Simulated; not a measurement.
Computed results, one entry a study.

```
! title: CaTiO3 (model cell, started as cubic perovskite with Ti in the octahedra): the cell at rest
! method: DFT PBEsol, scalar-relativistic, plane waves, PAW; PAW set soft_1
! program: unnamed code
! settings of one run: cutoff 420 eV, 8×8×8 k-mesh, fixed occupations, PAW set soft 1
! cost: 3 runs, 8.9 s in all on 8 threads of Intel Xeon at 2.70GHz, shared host (the runs of this entry)
! notes: The PAW files were made for PBE and serve the other functionals too. The starting cell was built on a prototype and not taken from a measurement, so the phase need not exist.
! space group after relaxation (within 0.01 Å): Pm-3m
! lattice constant a: 3.841 Å
! lattice constant b: 3.841 Å
! lattice constant c: 3.841 Å
! volume per atom: 11.3 Å³
! gap on the k-mesh: 1.89 eV
CELL_PARAMETERS angstrom
3.84147 0.00000 0.00000
0.00000 3.84147 0.00000
0.00000 0.00000 3.84147
ATOMIC_POSITIONS crystal
Ca 0.00000 0.00000 0.00000
Ti 0.50000 0.50000 0.50000
O 0.50000 0.50000 0.00000
O 0.50000 0.00000 0.50000
O 0.00000 0.50000 0.50000
```

[Logs are printed without paths, hosts, clocks, repeated set-up lines and the standing remarks that a program may print on its own settings, such as how far it seeks lower states.]

[Hosts, paths, dates, database ids (printed as entryN), source tags and the programs' standing remarks are cut or masked in the printed files.]
